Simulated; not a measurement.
# Scatterers in a linear Be chain, part 4 of 5

Which defect blocks the current most, and in which spin?

DFT LDA, plane waves, PAW; relaxation of a chain's period (the session's first sound run).

So far, conductance of the junction (G₀): step 5 (transmission, 17 atoms, defect N placed at the side, top …) 2.1e-4. Also absolute moment (μB): step 4 (relaxing the junction, 17 atoms, defect N placed at the …) 1.06.

## Step 6: Relaxation of the scattering region, 18 atoms, defect CN set into the chain

This step: DFT LDA, plane waves, PAW; relaxation of a junction in a chain, ends held.

System of this step: linear Be chain, CN set into the chain. The cell holds 18 atoms: 16 Be, 1 C and 1 N. Cell: a = 7.500 Å, b = 7.500 Å, c = 36.847 Å, α = 90.0°, β = 90.0°, γ = 90.0°. Regions: held atoms, 7 atoms (7 Be); free atoms, 11 atoms (9 Be, 1 C and 1 N). Vacuum lies along a and b. The structure's axis is c.

11 atoms at the defect are free to relax, while 7 stay where the perfect chain has them, so that the ends still repeat as a lead.

Input file input.yaml:

```yaml
crystal:
  lattice:
    - [7.5, 0.0, 0.0]
    - [0.0, 7.5, 0.0]
    - [0.0, 0.0, 36.846996]
  atoms:
    - { symbol: Be, position: [0.5, 0.5, 0.0] }
    - { symbol: Be, position: [0.5, 0.5, 0.058030674] }
    - { symbol: Be, position: [0.5, 0.5, 0.116061347] }
    - { symbol: Be, position: [0.5, 0.5, 0.174092021] }
    - { symbol: Be, position: [0.5, 0.5, 0.232122695] }
    - { symbol: Be, position: [0.5, 0.5, 0.290153368] }
    - { symbol: Be, position: [0.5, 0.5, 0.348184042] }
    - { symbol: Be, position: [0.5, 0.5, 0.406214716] }
    - { symbol: Be, position: [0.5, 0.5, 0.464245389] }
    - { symbol: Be, position: [0.5, 0.5, 0.593785284] }
    - { symbol: Be, position: [0.5, 0.5, 0.651815958] }
    - { symbol: Be, position: [0.5, 0.5, 0.709846632] }
    - { symbol: Be, position: [0.5, 0.5, 0.767877305] }
    - { symbol: Be, position: [0.5, 0.5, 0.825907979] }
    - { symbol: Be, position: [0.5, 0.5, 0.883938653] }
    - { symbol: Be, position: [0.5, 0.5, 0.941969326] }
    - { symbol: C, position: [0.5, 0.5, 0.508590931] }
    - { symbol: "N", position: [0.5, 0.5, 0.541158036], spin: 0.3 }
magnetization:
  spin_polarized: true
kpoints:
  mp_grid: { grid: [1, 1, 2] }
scf:
  occupations: { method: fermi_dirac, width: 0.05 }
hamiltonian:
  xc: lda
relax:
  constraints: [{ sites: [0, 1, 2, 3, 13, 14, 15] }]
  f_tol: 0.03
  max_steps: 40
```

Started as:

```console
> dft run input.yaml --threads 4 --pin off --max-ram 8192MiB --backend cpu --events-out ev --progress --plain --runs-dir out
```

Numbers of over 12 decimals in the logs are rounded to 6 here.

The program printed:

```text
[...]
Crystal: 18 atoms, lattice volume = 2072.644 Å³
Basis set: ecut = 420 eV, 40587 PW (Γ)
Bands: 39, of which v1, the nominal top of the filled ones, is band 21 counted from 1 (20 counted from 0)
Symmetry: 8 space group operations
[...]
k-points: 2
[...]
Starting moments: Σ|m| = 0.3 μB on 1 of 18 sites
[...]
SCF iter   1: F=—  HF=-1992.748772 eV  |F-HF|=—  |Δ(HF+E_count)|=         —  Δρ=1.43e-2 (↑1.43e-2 ↓1.43e-2)  dr2=2.41e1  dr2_m=4.02e-2  M=0.706 μB ∫|m|=0.710 μB  β_m=0.30  ethr=3.10e-3  ⟨swp⟩=15.2  Hψ=1394  notcnv=0  defer=7
[...]
SCF iter  18: F=—  HF=-1985.098514 eV  |F-HF|=—  |Δ(HF+E_count)|=   3.66e-3  Δρ=9.60e-5 (↑6.06e-5 ↓9.60e-5)  dr2=1.23e-3  dr2_m=6.01e-5  M=1.006 μB ∫|m|=1.019 μB  β_m=0.30  ethr=3.74e-5  ⟨swp⟩=1.8  Hψ=175  notcnv=0  defer=8
[...]
spin-set hold released at iteration 18 (site moments' squared step at or under half its running peak, from the soft ceiling on): the magnetisation degrees of freedom join the quasi-Newton model from the next iteration; the mixer history was flushed
SCF iter  19: F=—  HF=-1985.099063 eV  |F-HF|=—  |Δ(HF+E_count)|=   5.48e-4  Δρ=1.09e-4 (↑1.09e-4 ↓6.13e-5)  dr2=7.37e-3  dr2_m=1.06e-4  M=1.039 μB ∫|m|=1.052 μB  β_m=0.30  ethr=3.01e-6  ⟨swp⟩=1.8  Hψ=224  notcnv=0  defer=8
[...]
SCF iter  24: F=-1985.099237 eV  HF=-1985.099237 eV  |F-HF|=2.03e-7  |Δ(HF+E_count)|=   5.43e-5  Δρ=1.23e-5 (↑1.23e-5 ↓1.15e-5)  dr2=6.51e-6  dr2_m=2.27e-6  M=1.023 μB ∫|m|=1.038 μB  ethr=5.49e-8  ⟨swp⟩=4.0  Hψ=422  notcnv=0
smearing (spin ↑): bands 20 to 21 share 1.033 electrons (they would hold 1.011 with every lower band full and every higher one empty; bands counted from 0; each is filled to between 0.5158 and 0.5172 of a full level; at each k-point the levels lie within 7.8e-11 eV, against a smearing width of 0.0500 eV). The entropy term TS of this state is 0.1056 eV
SCF 1 converged in 24 iterations: F = -1985.099237 eV  dr2 = 6.51e-6
[...]
relax step   1: F+E_penalty+E_count = -1985.09923699 eV  Δ(F+E_penalty+E_count) = +0.000e0 eV  max|allowed force component| = 2.961e0 eV/Å  Δτ_max = 0.0000 Å  (24 SCF iters, dr2 threshold 2.25e-5 eV, accepted)
[...]
SCF iter   1: F=—  HF=-1986.204407 eV  |F-HF|=—  |Δ(HF+E_count)|=         —  Δρ=4.78e-3 (↑4.78e-3 ↓4.74e-3)  dr2=7.43e0  dr2_m=4.44e-2  M=1.833 μB ∫|m|=1.841 μB  β_m=0.30  ethr=3.10e-3  ⟨swp⟩=9.5  Hψ=698  notcnv=0  defer=2
[...]
SCF iter  11: F=-1985.838858 eV  HF=-1985.838894 eV  |F-HF|=3.65e-5  |Δ(HF+E_count)|=   6.75e-6  Δρ=1.77e-5 (↑1.77e-5 ↓1.05e-5)  dr2=4.58e-5  dr2_m=2.57e-6  M=1.057 μB ∫|m|=1.072 μB  ethr=2.44e-7  ⟨swp⟩=2.2  Hψ=471  notcnv=0
[...]
SCF 2 converged in 11 iterations: F = -1985.838858 eV  dr2 = 4.58e-5
[...]
relax step   2: F+E_penalty+E_count = -1985.83885772 eV  Δ(F+E_penalty+E_count) = -7.396e-1 eV  max|allowed force component| = 2.233e0 eV/Å  Δτ_max = 0.1920 Å  (11 SCF iters, dr2 threshold 1.00e-4 eV, accepted)
SCF iter   1: F=—  HF=-1986.390604 eV  |F-HF|=—  |Δ(HF+E_count)|=         —  Δρ=6.69e-3 (↑6.69e-3 ↓6.62e-3)  dr2=1.75e1  dr2_m=7.89e-2  M=1.671 μB ∫|m|=1.681 μB  β_m=0.30  ethr=3.10e-3  ⟨swp⟩=5.2  Hψ=629  notcnv=0  defer=2
[...]
SCF iter  14: F=-1985.341618 eV  HF=-1985.341649 eV  |F-HF|=3.11e-5  |Δ(HF+E_count)|=   2.44e-5  Δρ=1.50e-5 (↑1.44e-5 ↓1.50e-5)  dr2=4.02e-5  dr2_m=8.87e-8  M=1.103 μB ∫|m|=1.120 μB  ethr=2.44e-7  ⟨swp⟩=3.0  Hψ=484  notcnv=0
[...]
SCF 3 converged in 14 iterations: F = -1985.341618 eV  dr2 = 4.02e-5
[...]
relax step   3: F+E_penalty+E_count = -1985.34161792 eV  Δ(F+E_penalty+E_count) = +4.972e-1 eV  max|allowed force component| = 7.583e0 eV/Å  Δτ_max = 0.1944 Å  (14 SCF iters, dr2 threshold 1.00e-4 eV, rejected (line search))
[...]
relax step   4: F+E_penalty+E_count = -1985.95616676 eV  Δ(F+E_penalty+E_count) = -1.173e-1 eV  max|allowed force component| = 9.054e-1 eV/Å  Δτ_max = 0.0757 Å  (16 SCF iters, accepted)
[...]
relax step   5: F+E_penalty+E_count = -1985.98642164 eV  Δ(F+E_penalty+E_count) = -3.025e-2 eV  max|allowed force component| = 2.608e-1 eV/Å  Δτ_max = 0.0439 Å  (10 SCF iters, dr2 threshold 1.00e-4 eV, accepted)
[...]
relax step   6: F+E_penalty+E_count = -1985.98775394 eV  Δ(F+E_penalty+E_count) = -1.332e-3 eV  max|allowed force component| = 2.944e-2 eV/Å  Δτ_max = 0.0082 Å  (7 SCF iters, dr2 threshold 5.64e-6 eV, accepted)
[...]
SCF iter   5: F=-1985.987755 eV  HF=-1985.987755 eV  |F-HF|=1.38e-8  |Δ(HF+E_count)|=   7.19e-8  Δρ=1.11e-6 (↑9.13e-7 ↓1.11e-6)  dr2=5.58e-8  dr2_m=1.13e-8  M=1.072 μB ∫|m|=1.088 μB  ethr=2.44e-10  ⟨swp⟩=3.0  Hψ=476  notcnv=0
[...]
SCF 7 converged in 5 iterations: F = -1985.987755 eV  dr2 = 5.58e-8
relax step   7: F+E_penalty+E_count = -1985.98775464 eV  Δ(F+E_penalty+E_count) = -7.072e-7 eV  max|allowed force component| = 2.697e-2 eV/Å  Δτ_max = 0.0000 Å  (5 SCF iters, accepted)
SCF converged after 5 iterations
Magnetization: 1.0723 μB (21.0362 up, 19.9638 down)
Absolute magnetization: 1.0892 μB (∫|ρ↑−ρ↓|, with the PAW one-centre terms)
[...]
Per-site moments (μB) at R_I (Å): [(0.00033914, 0.882031), (0.0004042, 0.882031), (0.000513214, 0.882031), (0.000649162, 0.882031), (0.000854542, 0.910473), (0.00101777, 0.908488), (0.00180513, 0.899951), (0.010158, 0.869653), (0.043416, 0.690570), (0.024973, 0.635984), (0.00978132, 0.873662), (0.00172955, 0.899483), (0.000511783, 0.907842), (0.000330713, 0.882031), (0.000314385, 0.882031), (0.000310803, 0.882031), (0.061236, 0.490218), (0.033931, 0.490218)]
Free energy (F): -1985.987755 eV
[...]
Internal energy: -1985.883732 eV  (E = F + TS)
E sigma→0 (E₀):  -1985.935744 eV
Entropy (-TS):   -0.104022 eV (-5.779 meV/atom)
Fermi energy:    -2.654787 eV
[...]
--- Forces (eV/Å), atoms counted from 1 ---
  atom   1  Be    -0.00000000     0.00000000     0.00100168
  atom   2  Be    -0.00000000     0.00000000    -0.00040552
  atom   3  Be     0.00000000     0.00000000    -0.00237889
  atom   4  Be     0.00000000     0.00000000     0.37188484
  atom   5  Be    -0.00000000     0.00000000     0.00000928
  atom   6  Be     0.00000000     0.00000000    -0.00083762
  atom   7  Be    -0.00000000     0.00000000    -0.00110108
  atom   8  Be     0.00000000     0.00000000    -0.00577536
  atom   9  Be     0.00000000     0.00000000     0.01438245
  atom  10  Be     0.00000000     0.00000000     0.00135384
  atom  11  Be     0.00000000     0.00000000    -0.00207850
  atom  12  Be     0.00000000     0.00000000     0.00239619
  atom  13  Be     0.00000000     0.00000000     0.00111269
  atom  14  Be    -0.00000000     0.00000000    -0.37294665
  atom  15  Be    -0.00000000     0.00000000    -0.00003437
  atom  16  Be     0.00000000     0.00000000     0.00127201
  atom  17  C      0.00000000     0.00000000    -0.02696950
  atom  18  N     -0.00000000     0.00000000     0.01913446
  max |Σ_I F_I| component: 1.99e-5 eV/Å
--- Relaxed structure (7 steps of the walk, 6 accepted, 0 SCFs on fresh bases) ---
  F+E_penalty+E_count = -1985.98775464 eV   max|allowed force component| = 2.697e-2 eV/Å
  atoms:
    - { symbol: Be, position: [0.5, 0.5, 0.0] }
    - { symbol: Be, position: [0.5, 0.5, 0.058031] }
    - { symbol: Be, position: [0.5, 0.5, 0.116061347] }
    - { symbol: Be, position: [0.5, 0.5, 0.174092021] }
    - { symbol: Be, position: [0.5, 0.5, 0.234012] }
    - { symbol: Be, position: [0.5, 0.5, 0.293914] }
    - { symbol: Be, position: [0.5, 0.5, 0.353686] }
    - { symbol: Be, position: [0.5, 0.5, 0.412895] }
    - { symbol: Be, position: [0.5, 0.5, 0.470112] }
    - { symbol: Be, position: [0.5, 0.5, 0.589641] }
    - { symbol: Be, position: [0.5, 0.5, 0.647121] }
    - { symbol: Be, position: [0.5, 0.5, 0.706300] }
    - { symbol: Be, position: [0.5, 0.5, 0.766029] }
    - { symbol: Be, position: [0.5, 0.5, 0.825907979] }
    - { symbol: Be, position: [0.5, 0.5, 0.883939] }
    - { symbol: Be, position: [0.5, 0.5, 0.941969326] }
    - { symbol: C, position: [0.5, 0.5, 0.515546] }
    - { symbol: N, position: [0.5, 0.5, 0.547798] }
```

Wall time 55 s (4 threads of Intel Xeon Platinum 8175M at 2.50GHz (Skylake/Cascade Lake), shared host); peak memory 2.3 GiB; 3.2 min of CPU time.

Relaxation path:

```
step  energy less that of the first step (eV)  largest force component (eV/Å)
   1                                   0.0000                          2.9613
   2                                  -0.7396                          2.2333
   3                                  -0.2424                          7.5835
   4                                  -0.8569                          0.9054
   5                                  -0.8872                          0.2608
   6                                  -0.8885                          0.0294
   7                                  -0.8885                          0.0270
```

Relaxation step 3 was tried and not accepted.

The run keeps the 8 symmetry operations that it works with, so distortions that break them were not tested.

The atoms that moved most (Å):

```
atom     dx     dy      dz  length
 C17  0.000  0.000   0.256   0.256
 Be8  0.000  0.000   0.246   0.246
 N18  0.000  0.000   0.245   0.245
 Be9  0.000  0.000   0.216   0.216
 Be7  0.000  0.000   0.203   0.203
Be11  0.000  0.000  -0.173   0.173
Be10  0.000  0.000  -0.153   0.153
 Be6  0.000  0.000   0.139   0.139
```

The relaxed structure:

```cif
data_structure
_symmetry_space_group_name_H-M 'P 1'
_symmetry_Int_Tables_number 1
_cell_length_a 7.5000
_cell_length_b 7.5000
_cell_length_c 36.8470
_cell_angle_alpha 90.000
_cell_angle_beta 90.000
_cell_angle_gamma 90.000
_cell_volume 2072.64
loop_
_atom_site_label
_atom_site_type_symbol
_atom_site_fract_x
_atom_site_fract_y
_atom_site_fract_z
_atom_site_occupancy
Be1 Be 0.50000 0.50000 0.00000 1
Be2 Be 0.50000 0.50000 0.05803 1
Be3 Be 0.50000 0.50000 0.11606 1
Be4 Be 0.50000 0.50000 0.17409 1
Be5 Be 0.50000 0.50000 0.23401 1
Be6 Be 0.50000 0.50000 0.29391 1
Be7 Be 0.50000 0.50000 0.35369 1
Be8 Be 0.50000 0.50000 0.41290 1
Be9 Be 0.50000 0.50000 0.47011 1
Be10 Be 0.50000 0.50000 0.58964 1
Be11 Be 0.50000 0.50000 0.64712 1
Be12 Be 0.50000 0.50000 0.70630 1
Be13 Be 0.50000 0.50000 0.76603 1
Be14 Be 0.50000 0.50000 0.82591 1
Be15 Be 0.50000 0.50000 0.88394 1
Be16 Be 0.50000 0.50000 0.94197 1
C17 C 0.50000 0.50000 0.51555 1
N18 N 0.50000 0.50000 0.54780 1
```

This step gave:

| Property | Result |
| --- | --- |
| energy at zero smearing | -1985.9357 eV |
| total moment | 1.072 μB |
| absolute moment | 1.089 μB |

The largest force component on a free atom ends at 0.027 eV/Å, under the limit of 0.03. C ends nearest to N at 1.19 Å and Be at 1.67 Å.

(Part 4 of 5 ends here.)

[Logs are printed without paths, hosts, clocks, repeated set-up lines and the standing remarks that a program may print on its own settings, such as how far it seeks lower states.]

[Hosts, paths, dates, database ids (printed as entryN), source tags and the programs' standing remarks are cut or masked in the printed files.]
